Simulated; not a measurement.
# Thickness series of a Pt/BeO/Rh junction, part 4 of 5

Wanted: T(E), the conductance and its decay constant for Pt/BeO/Rh. The lower electrode is Pt fcc(111), the upper one Rh fcc(111); the barrier is BeO wurtzite(0001) (whole bilayers). In the first transport cell, after relaxation, the nearest pair of electrode and barrier is Pt–O at 2.21 Å, along the normal, at the lower face and Rh–Be at 2.49 Å, along the normal, at the upper one. All share a net of side 2.807 Å, which strains the lower electrode by +0.0 %, the upper one by +3.6 % and the barrier by +3.6 %, against typed lattice constants near PBE's. The first steps treat the bulk electrodes alone.

PBE DFT, plane waves, PAW files (the session's first sound run).

So far, transmission at the Fermi level (a spin, zone mean): step 5 (the open system: T(E)) 3.0e-4. Also channels of the lower lead: step 5 1.83.

**6. Conductance on a fine mesh, atomic planes in the barrier 4, gap between the electrodes 7.3 Å**

Level of this step: PBE DFT, plane waves, PAW files; ballistic transmission by layer matching between semi-infinite leads.

System of this step: Pt/BeO/Rh. The cell holds 20 atoms: 8 Pt, 2 O, 2 Be and 8 Rh. Its edges and angles: a = 2.807 Å, b = 2.807 Å, c = 52.535 Å, α = 90.0°, β = 90.0°, γ = 120.0°. Regions: left electrode, 8 atoms (8 Pt); barrier, 4 atoms (2 O and 2 Be); right electrode, 8 atoms (8 Rh). Vacuum lies along c.

The conductance needs T(E) within ten thermal energies of the Fermi level, on steps under 1.5 kT, and a finer mesh (36×36), since the current can rest on few wavevectors.

input.yaml

```yaml
crystal:
  lattice:
    - [2.807, 0.0, 0.0]
    - [-1.4035, 2.4309333084, 0.0]
    - [0.0, 0.0, 52.5347950309]
  atoms:
    - { symbol: Pt, position: [0.66666667, 0.33333333, 0.1332450235] }
    - { symbol: Pt, position: [0.0, 0.0, 0.1769177482] }
    - { symbol: Pt, position: [0.33333333, 0.66666667, 0.2205904729] }
    - { symbol: Pt, position: [0.66666667, 0.33333333, 0.2642631975] }
    - { symbol: Pt, position: [0.0, 0.0, 0.3079359222] }
    - { symbol: Pt, position: [0.33333333, 0.66666667, 0.3516086469] }
    - { symbol: Pt, position: [0.66666667, 0.33333333, 0.3952813715] }
    - { symbol: Pt, position: [0.0, 0.0, 0.4390280799] }
    - { symbol: O, position: [0.0, 0.0, 0.4811101449] }
    - { symbol: Be, position: [0.33333333, 0.66666667, 0.489257815] }
    - { symbol: O, position: [0.33333333, 0.66666667, 0.5216401357] }
    - { symbol: Be, position: [0.0, 0.0, 0.5305616863] }
    - { symbol: Rh, position: [0.0, 0.0, 0.5778899389] }
    - { symbol: Rh, position: [0.33333333, 0.66666667, 0.6188240853] }
    - { symbol: Rh, position: [0.66666667, 0.33333333, 0.6601459005] }
    - { symbol: Rh, position: [0.0, 0.0, 0.7014677157] }
    - { symbol: Rh, position: [0.33333333, 0.66666667, 0.7427895309] }
    - { symbol: Rh, position: [0.66666667, 0.33333333, 0.7841113461] }
    - { symbol: Rh, position: [0.0, 0.0, 0.8254331613] }
    - { symbol: Rh, position: [0.33333333, 0.66666667, 0.8667549765] }
kpoints:
  mp_grid: { grid: [12, 12, 1] }
scf:
  occupations: { method: fermi_dirac, width: 0.1 }
  max_iter: 150
hamiltonian:
  xc: pbe
output:
  transmission:
    kmesh: [36, 36]
    e_range: [-0.26, 0.27]
    de: 0.0375
    leads: [[3, 4], [16, 17]]
```

The run is started by

```sh
> dft run input.yaml --threads 4 --pin off --max-ram 10240MiB --backend cpu --events-out ev --progress --plain --runs-dir out
```

Numbers of over 12 decimals in the logs are rounded to 6 here.

The log of the run:

```text
[...]
Crystal: 20 atoms, lattice volume = 358.478 Å³
Basis set: ecut = 420 eV, 7087 PW (Γ)
Bands: 178, of which v1, the nominal top of the filled ones, is band 148 counted from 1 (147 counted from 0)
Symmetry: 6 space group operations
[...]
k-points: 19 of 144 (time reversal used)
[...]
SCF iter   1: F=—  HF=-152732.342179 eV  |F-HF|=—  |Δ(HF+E_count)|=         —  Δρ=6.24e-2  dr2=2.26e3  ethr=1.77e-3  ⟨swp⟩=6.8  Hψ=13280  notcnv=0  defer=113
[...]
SCF iter  12: F=-152729.815631 eV  HF=-152729.815631 eV  |F-HF|=1.68e-8  |Δ(HF+E_count)|=  3.78e-10  Δρ=1.30e-6  dr2=1.90e-8  ethr=3.38e-11  ⟨swp⟩=11.9  Hψ=9909  notcnv=0
SCF 1 converged in 12 iterations: F = -152729.815631 eV  dr2 = 1.90e-8
[...]
transmission: 560 of 5588 steps passed
transmission: 1118 of 5588 steps passed
[...]
transmission: 5588 of 5588 steps passed
SCF converged after 12 iterations
Free energy (F): -152729.815631 eV
[...]
Internal energy: -152728.911385 eV  (E = F + TS)
E sigma→0 (E₀):  -152729.363508 eV
Entropy (-TS):   -0.904246 eV (-45.212 meV/atom)
Fermi energy:    13.882907 eV
[...]
--- Band table (eV; the first three rows and the last of 19) ---
  k-point 0: bands = [... 144 lower, 12.8964, 12.9000, 12.9000, 13.0299, 13.0299, 13.1048, 13.1048, 13.3001, ... 26 higher]
  k-point 1: bands = [... 144 lower, 12.9022, 12.9043, 12.9128, 12.9627, 13.0883, 13.1157, 13.1812, 13.2261, ... 26 higher]
  k-point 2: bands = [... 144 lower, 12.6625, 12.7836, 12.8485, 12.9433, 12.9940, 13.0354, 13.1465, 13.3349, ... 26 higher]
  k-point 18: bands = [... 144 lower, 13.8264, 13.9461, 14.0136, 14.0320, 14.0842, 14.2310, 14.2455, 14.2749, ... 26 higher]
--- Transmission ---
  basis      : 61 plane waves across, 44 finite elements along
  points     : 127, standing for a mesh of 36 x 36
  filling    : by the input's occupations and mesh, since the crystals that have channels conduct as metals do. If one of these is a semiconductor, that mesh has misplaced its level
[...]
filled         : 24.5 meV over the level at which it is neutral
    channels       : 1.777006e0 a spin
    conductance    : 1.9467e15 S/m² at 300 K; may be off by some 0.0 % by where its bands' edges are placed, 2.3 % from the k-mesh, 4.1 % from the distance to neutral
    slowest decay  : 0.0811 /Å at (0.3611, 0.2778)
[...]
filled         : 19.0 meV under the level at which it is neutral
    channels       : 1.805556e0 a spin
[...]
junction   : crystal 0 to crystal 1, 15.73 to 37.24 Å
    transmission   : 2.904839e-2 a spin
    conductance    : 3.2786e13 S/m² at 300 K (3.3470e13 on every other point, 3.3225e13 on every other energy)
    error estimate : 1.3 % from the energy spacing and 2.7 % from band edges of the leads and from resonances (wavevectors taken as independent; lower de), 9.0 % from the k-mesh, 27.6 % from the steps of its leads' Hamiltonians or their offsets (lay more layers), 2.4 % from the distance to neutral
    resistance     : 3.0002e-2 Ω µm² beyond half of each lead's own
```

Elapsed: 2.6 min, on 4 threads of Arm Neoverse V2, shared host; peak memory 1.9 GiB; 8.9 min of CPU time.

This step gave:

| Property | Result |
| --- | --- |
| free energy | -152729.8156 eV |
| Fermi energy | 13.88 eV |
| transmission at the Fermi level (a spin, zone mean) | 0.02905 |
| channels of the lower lead | 1.777 |
| channels of the upper lead | 1.806 |
| potential step in the lower lead | 9.1 meV |
| ballistic conductance of the lower lead | 1.95e15 S/m² |
| potential step in the upper lead | 14.7 meV |
| ballistic conductance of the upper lead | 2.07e15 S/m² |
| junction conductance | 3.28e13 S/m² |
| error estimates by source, in the log's order | 1.3, 2.7, 9, 27.6, 2.4 % |
| resistance-area product beyond the leads | 0.03000 Ω um² |

One spin. Transmission, zone mean against energy, zero at the Fermi level:

```
energy (eV)  transmission, zone mean
     -0.260                   0.0336
     -0.223                   0.0308
     -0.185                   0.0299
     -0.147                   0.0261
     -0.110                   0.0275
     -0.072                   0.0282
     -0.035                   0.0276
      0.003                   0.0290
      0.040                   0.0309
      0.077                   0.0304
      0.115                   0.0306
      0.152                   0.0353
      0.190                   0.0325
      0.228                   0.0352
      0.265                   0.0451
```

One spin. Table of open channels, zone mean by energy, zero at the Fermi level:

```csv
energy (eV),lower lead,upper lead
-0.260,2.00,1.71
-0.223,2.00,1.73
-0.185,2.06,1.78
-0.147,1.99,1.76
-0.110,1.91,1.76
-0.072,1.88,1.76
-0.035,1.82,1.83
0.003,1.78,1.81
0.040,1.55,1.81
0.077,1.44,1.88
0.115,1.31,1.97
0.152,1.19,2.00
0.190,1.15,2.06
0.228,1.04,2.08
0.265,0.993,2.12
```

Transmission over k1 and k2. At 0.0025 eV from the Fermi level.

Ten even steps from '0' (0.000) to '9' (0.342), each cell a mean:
```
111130000000000301110050000000000410
011210000000000001210150000011000014
020000000000000000000200000000000000
000000000000000000000000000010001100
000000000000000000000000000001000100
000000000000000000000000000000000000
000000000000111111000000000000000000
000000000001111111111000000000000000
020000000001111222211110000000002424
010000000001112295832111000000001100
111200000000111293158211100000000211
101110000000011125658221110000000011
011230000000001112434221110000000003
031300000000000111111111110000000000
000000000000000000111111110000000000
000000000000000000000000000000000000
000100010000000000000000000000000000
000110001000000000000000000000000000
000000000000000000000000000000000000
030000011000003301100000000000000213
012100000000005001110100000000001111
100300000000003001110200000000002001
```
Columns: k1 (b1) from -0.5 to 0.472; rows upwards: k2 (b2) from -0.5 to 0.472.

G = 3.3e13 S/m² (1/G = 0.0305 Ω µm²). The largest error estimate is 28 %, from the leads' potential steps. In the worse lead the potential repeats within 15 meV, which the program lets pass, though it still puts 28 % of error on the junction's conductance through them. By hand, Landauer's formula with T at one energy: G = (e²/h) ΣT / A = 3.874e-5 S × 0.0581 / 6.824 Å² = 3.3e13 S/m², with T summed over both spins. The printed value averages T over the Fermi window and is 0.99 times this.

**7. Conductance, 24 atoms**

System of this step: Pt/BeO/Rh. The cell holds 24 atoms: 8 Pt, 4 O, 4 Be and 8 Rh. Cell: a = 2.807 Å, b = 2.807 Å, c = 56.880 Å, α = 90.0°, β = 90.0°, γ = 120.0°. Regions: left electrode, 8 atoms (8 Pt); barrier, 8 atoms (4 O and 4 Be); right electrode, 8 atoms (8 Rh). Vacuum lies along c.

Barrier layers are added or taken out in the middle, and the relaxed faces stay.

input.yaml

```yaml
crystal:
  lattice:
    - [2.807, 0.0, 0.0]
    - [-1.4035, 2.4309333084, 0.0]
    - [0.0, 0.0, 56.8796862853]
  atoms:
    - { symbol: Pt, position: [0.66666667, 0.33333333, 0.1230667828] }
    - { symbol: Pt, position: [0.0, 0.0, 0.1634034617] }
    - { symbol: Pt, position: [0.33333333, 0.66666667, 0.2037401405] }
    - { symbol: Pt, position: [0.66666667, 0.33333333, 0.2440768194] }
    - { symbol: Pt, position: [0.0, 0.0, 0.2844134982] }
    - { symbol: Pt, position: [0.33333333, 0.66666667, 0.3247501771] }
    - { symbol: Pt, position: [0.66666667, 0.33333333, 0.3650868559] }
    - { symbol: Pt, position: [0.0, 0.0, 0.4054918671] }
    - { symbol: O, position: [0.0, 0.0, 0.4443593926] }
    - { symbol: Be, position: [0.33333333, 0.66666667, 0.4518846834] }
    - { symbol: O, position: [0.33333333, 0.66666667, 0.4817934029] }
    - { symbol: Be, position: [0.0, 0.0, 0.4901998709] }
    - { symbol: O, position: [0.0, 0.0, 0.5199256317] }
    - { symbol: Be, position: [0.33333333, 0.66666667, 0.5283383542] }
    - { symbol: O, position: [0.33333333, 0.66666667, 0.5581808012] }
    - { symbol: Be, position: [0.0, 0.0, 0.5664208577] }
    - { symbol: Rh, position: [0.0, 0.0, 0.6101338283] }
    - { symbol: Rh, position: [0.33333333, 0.66666667, 0.6479411218] }
    - { symbol: Rh, position: [0.66666667, 0.33333333, 0.686106471] }
    - { symbol: Rh, position: [0.0, 0.0, 0.7242718202] }
    - { symbol: Rh, position: [0.33333333, 0.66666667, 0.7624371695] }
    - { symbol: Rh, position: [0.66666667, 0.33333333, 0.8006025187] }
    - { symbol: Rh, position: [0.0, 0.0, 0.8387678679] }
    - { symbol: Rh, position: [0.33333333, 0.66666667, 0.8769332172] }
kpoints:
  mp_grid: { grid: [12, 12, 1] }
scf:
  occupations: { method: fermi_dirac, width: 0.1 }
  max_iter: 150
hamiltonian:
  xc: pbe
output:
  transmission:
    kmesh: [36, 36]
    e_range: [-0.26, 0.27]
    de: 0.0375
    leads: [[3, 4], [20, 21]]
```

The log of the run:

```text
[...]
Crystal: 24 atoms, lattice volume = 388.126 Å³
Basis set: ecut = 420 eV, 7667 PW (Γ)
Bands: 188, of which v1, the nominal top of the filled ones, is band 156 counted from 1 (155 counted from 0)
Symmetry: 6 space group operations
[...]
k-points: 19 of 144 (time reversal used)
[...]
SCF iter   1: F=—  HF=-154058.306057 eV  |F-HF|=—  |Δ(HF+E_count)|=         —  Δρ=5.70e-2  dr2=2.44e3  ethr=1.77e-3  ⟨swp⟩=6.9  Hψ=14226  notcnv=0  defer=121
[...]
SCF iter  12: F=-154056.093426 eV  HF=-154056.093426 eV  |F-HF|=1.32e-8  |Δ(HF+E_count)|=  6.98e-10  Δρ=1.15e-6  dr2=1.45e-8  ethr=3.21e-11  ⟨swp⟩=11.5  Hψ=11034  notcnv=0
SCF 1 converged in 12 iterations: F = -154056.093426 eV  dr2 = 1.45e-8
[...]
transmission: 635 of 6350 steps passed
transmission: 1270 of 6350 steps passed
[...]
transmission: 6350 of 6350 steps passed
SCF converged after 12 iterations
Free energy (F): -154056.093426 eV
[...]
Internal energy: -154055.190550 eV  (E = F + TS)
E sigma→0 (E₀):  -154055.641988 eV
Entropy (-TS):   -0.902877 eV (-37.620 meV/atom)
Fermi energy:    13.435279 eV
[...]
--- Band table (eV; the first three rows and the last of 19) ---
  k-point 0: bands = [... 152 lower, 12.4498, 12.4526, 12.4526, 12.5824, 12.5824, 12.6574, 12.6574, 12.8528, ... 28 higher]
  k-point 1: bands = [... 152 lower, 12.4547, 12.4577, 12.4659, 12.5133, 12.6405, 12.6681, 12.7336, 12.7874, ... 28 higher]
  k-point 2: bands = [... 152 lower, 12.2154, 12.3308, 12.4008, 12.4962, 12.5531, 12.5774, 12.6989, 12.8874, ... 28 higher]
  k-point 18: bands = [... 152 lower, 13.3788, 13.5101, 13.5661, 13.5817, 13.6369, 13.7835, 13.7973, 13.8276, ... 28 higher]
--- Transmission ---
  basis      : 61 plane waves across, 50 finite elements along
  points     : 127, standing for a mesh of 36 x 36
[...]
filled         : 24.4 meV over the level at which it is neutral
    channels       : 1.777006e0 a spin
[...]
slowest decay  : 0.0809 /Å at (0.3611, 0.2778)
[...]
filled         : 19.1 meV under the level at which it is neutral
    channels       : 1.805556e0 a spin
[...]
junction   : crystal 0 to crystal 1, 15.73 to 41.58 Å
    transmission   : 2.459814e-4 a spin
[...]
resistance     : 3.4658e0 Ω µm² beyond half of each lead's own
```

It took 3.7 min on 4 threads; peak memory 2.2 GiB; 10 min of CPU time.

This step gave:

* free energy: -154056.0934 eV
* Fermi energy: 13.44 eV
* transmission at the Fermi level (a spin, zone mean): 2.46e-4
* potential step in the lower lead: 9.3 meV
* potential step in the upper lead: 14.6 meV
* junction conductance: 2.88e11 S/m²
* error estimates by source, in the log's order: 0.3, 13.9, 19.5, 42.2, 2.3 %
* resistance-area product beyond the leads: 3.466 Ω um²

One spin. Transmission, zone mean against energy, zero at the Fermi level:

```
energy (eV)  transmission, zone mean
     -0.260                   3.8e-4
     -0.223                   3.0e-4
     -0.185                   2.6e-4
     -0.147                   2.4e-4
     -0.110                   2.3e-4
     -0.072                   2.1e-4
     -0.035                   2.8e-4
      0.003                   2.5e-4
      0.040                   2.8e-4
      0.077                   2.3e-4
      0.115                   1.9e-4
      0.152                   2.4e-4
      0.190                   1.7e-4
      0.228                   1.5e-4
      0.265                   1.6e-4
```

One spin. Open channels, zone mean against energy, zero at the Fermi level:

(Unchanged from step 6.)

Transmission over k1 and k2. At 0.0025 eV from the Fermi level.

Ten even steps from '0' (0.00 × 1e-3) to '9' (7.44 × 1e-3), each cell a mean:
```
000000000000000000000000000000000000
000100000000000000100000000000000000
000000000000000000000000000000000000
000000000000000000000000000000000000
000000000000000000000000000000000000
000000000000000000000000000000000000
000000000000000000000000000000000000
000000000000000000000000000000000000
000000000000000111100000000000000000
000000000000001195821000000000000000
000100000000000194157100000000000100
000000000000000015759110000000000000
000000000000000001323110000000000000
000000000000000000000000000000000000
000000000000000000000000000000000000
000000000000000000000000000000000000
000000000000000000000000000000000000
000000000000000000000000000000000000
000000000000000000000000000000000000
000000000000000000000000000000000000
000000000000000000000000000000000000
000000000000000000000000000000000000
```
Columns: k1 (b1) from -0.5 to 0.472; rows upwards: k2 (b2) from -0.5 to 0.472.

G = 2.9e11 S/m² (1/G = 3.47 Ω µm²), 0.0088 times the step before of this kind. The largest error estimate is 42 %, from the leads' potential steps. In the worse lead the potential repeats within 15 meV, which the program lets pass, though it still puts 42 % of error on the junction's conductance through them.

**8. Conductance, atomic planes in the barrier 12, gap between the electrodes 15.98 Å**

System of this step: Pt/BeO/Rh. The cell holds 28 atoms: 8 Pt, 6 O, 6 Be and 8 Rh. Its edges and angles: a = 2.807 Å, b = 2.807 Å, c = 61.225 Å, α = 90.0°, β = 90.0°, γ = 120.0°. Regions: left electrode, 8 atoms (8 Pt); barrier, 12 atoms (6 O and 6 Be); right electrode, 8 atoms (8 Rh). Vacuum lies along c.

Barrier layers are added or taken out in the middle, and the relaxed faces stay.

input.yaml

```yaml
crystal:
  lattice:
    - [2.807, 0.0, 0.0]
    - [-1.4035, 2.4309333084, 0.0]
    - [0.0, 0.0, 61.2245775396]
  atoms:
    - { symbol: Pt, position: [0.66666667, 0.33333333, 0.1143331695] }
    - { symbol: Pt, position: [0.0, 0.0, 0.1518072972] }
    - { symbol: Pt, position: [0.33333333, 0.66666667, 0.1892814249] }
    - { symbol: Pt, position: [0.66666667, 0.33333333, 0.2267555527] }
    - { symbol: Pt, position: [0.0, 0.0, 0.2642296804] }
    - { symbol: Pt, position: [0.33333333, 0.66666667, 0.3017038081] }
    - { symbol: Pt, position: [0.66666667, 0.33333333, 0.3391779358] }
    - { symbol: Pt, position: [0.0, 0.0, 0.3767155466] }
    - { symbol: O, position: [0.0, 0.0, 0.4128247815] }
    - { symbol: Be, position: [0.33333333, 0.66666667, 0.4198160291] }
    - { symbol: O, position: [0.33333333, 0.66666667, 0.4476022328] }
    - { symbol: Be, position: [0.0, 0.0, 0.4554121236] }
    - { symbol: O, position: [0.0, 0.0, 0.4830283525] }
    - { symbol: Be, position: [0.33333333, 0.66666667, 0.4908440539] }
    - { symbol: O, position: [0.33333333, 0.66666667, 0.5185686883] }
    - { symbol: Be, position: [0.0, 0.0, 0.5263785791] }
    - { symbol: O, position: [0.0, 0.0, 0.5539948079] }
    - { symbol: Be, position: [0.33333333, 0.66666667, 0.5618105094] }
    - { symbol: O, position: [0.33333333, 0.66666667, 0.5895351437] }
    - { symbol: Be, position: [0.0, 0.0, 0.5971904326] }
    - { symbol: Rh, position: [0.0, 0.0, 0.6378012486] }
    - { symbol: Rh, position: [0.33333333, 0.66666667, 0.6729254925] }
    - { symbol: Rh, position: [0.66666667, 0.33333333, 0.7083823821] }
    - { symbol: Rh, position: [0.0, 0.0, 0.7438392718] }
    - { symbol: Rh, position: [0.33333333, 0.66666667, 0.7792961615] }
    - { symbol: Rh, position: [0.66666667, 0.33333333, 0.8147530512] }
    - { symbol: Rh, position: [0.0, 0.0, 0.8502099408] }
    - { symbol: Rh, position: [0.33333333, 0.66666667, 0.8856668305] }
kpoints:
  mp_grid: { grid: [12, 12, 1] }
scf:
  occupations: { method: fermi_dirac, width: 0.1 }
  max_iter: 150
hamiltonian:
  xc: pbe
output:
  transmission:
    kmesh: [36, 36]
    e_range: [-0.26, 0.27]
    de: 0.0375
    leads: [[3, 4], [24, 25]]
```

The log of the run:

```text
[...]
Crystal: 28 atoms, lattice volume = 417.774 Å³
Basis set: ecut = 420 eV, 8257 PW (Γ)
Bands: 197, of which v1, the nominal top of the filled ones, is band 164 counted from 1 (163 counted from 0)
Symmetry: 6 space group operations
[...]
k-points: 19 of 144 (time reversal used)
[...]
filled         : 24.3 meV over the level at which it is neutral
    channels       : 1.777006e0 a spin
[...]
slowest decay  : 0.0809 /Å at (0.3611, 0.2778)
[...]
filled         : 18.9 meV under the level at which it is neutral
    channels       : 1.805556e0 a spin
[...]
junction   : crystal 0 to crystal 1, 15.73 to 45.93 Å
    transmission   : 3.087551e-6 a spin
[...]
resistance     : 2.9905e2 Ω µm² beyond half of each lead's own
[key lines of the parts left out:]
SCF converged after 12 iterations
Free energy (F): -155382.386792 eV
Fermi energy:    13.052207 eV
```

The job ended after 3.2 min (4 threads; peak memory 2.5 GiB; 11 min of CPU time).

G = 3.3e9 S/m² (1/G = 299 Ω µm²), 0.012 times the step before of this kind. The largest error estimate is 32 %, from the leads' potential steps. In the worse lead the potential repeats within 15 meV, which the program lets pass, though it still puts 32 % of error on the junction's conductance through them.

**9. Side by side**

Times are for 4 threads of Arm Neoverse V2, shared host. The runs compared:

```
no.  gap between the electrodes (Å)  junction conductance (S/m²)  resistance-area product beyond the leads (Ω um²)     time  memory (GiB)
  1                             7.3                      3.28e13                                           0.03000  2.6 min           1.9
  2                           11.64                      2.88e11                                             3.466  3.7 min           2.2
  3                           15.98                       3.34e9                                             299.1  3.2 min           2.5
```

The runs together. The transmission, zone mean by energy, zero at the Fermi level:

| energy (eV) | 7.3 | 11.64 | 15.98 |
| --- | --- | --- | --- |
| -0.260 | 0.0336 | 3.8e-4 | 3.9e-6 |
| -0.223 | 0.0308 | 3.0e-4 | 3.0e-6 |
| -0.185 | 0.0299 | 2.6e-4 | 2.8e-6 |
| -0.147 | 0.0261 | 2.4e-4 | 2.6e-6 |
| -0.110 | 0.0275 | 2.3e-4 | 2.7e-6 |
| -0.072 | 0.0282 | 2.1e-4 | 2.7e-6 |
| -0.035 | 0.0276 | 2.8e-4 | 3.5e-6 |
| 0.003 | 0.0290 | 2.5e-4 | 3.1e-6 |
| 0.040 | 0.0309 | 2.8e-4 | 2.8e-6 |
| 0.077 | 0.0304 | 2.3e-4 | 2.6e-6 |
| 0.115 | 0.0306 | 1.9e-4 | 2.3e-6 |
| 0.152 | 0.0353 | 2.4e-4 | 3.0e-6 |
| 0.190 | 0.0325 | 1.7e-4 | 2.1e-6 |
| 0.228 | 0.0352 | 1.5e-4 | 2.0e-6 |
| 0.265 | 0.0451 | 1.6e-4 | 2.1e-6 |

(Part 4 of 5 ends here.)

[Logs are printed without paths, hosts, clocks, repeated set-up lines and the standing remarks that a program may print on its own settings, such as how far it seeks lower states.]

[Hosts, paths, dates, database ids (printed as entryN), source tags and the programs' standing remarks are cut or masked in the printed files.]
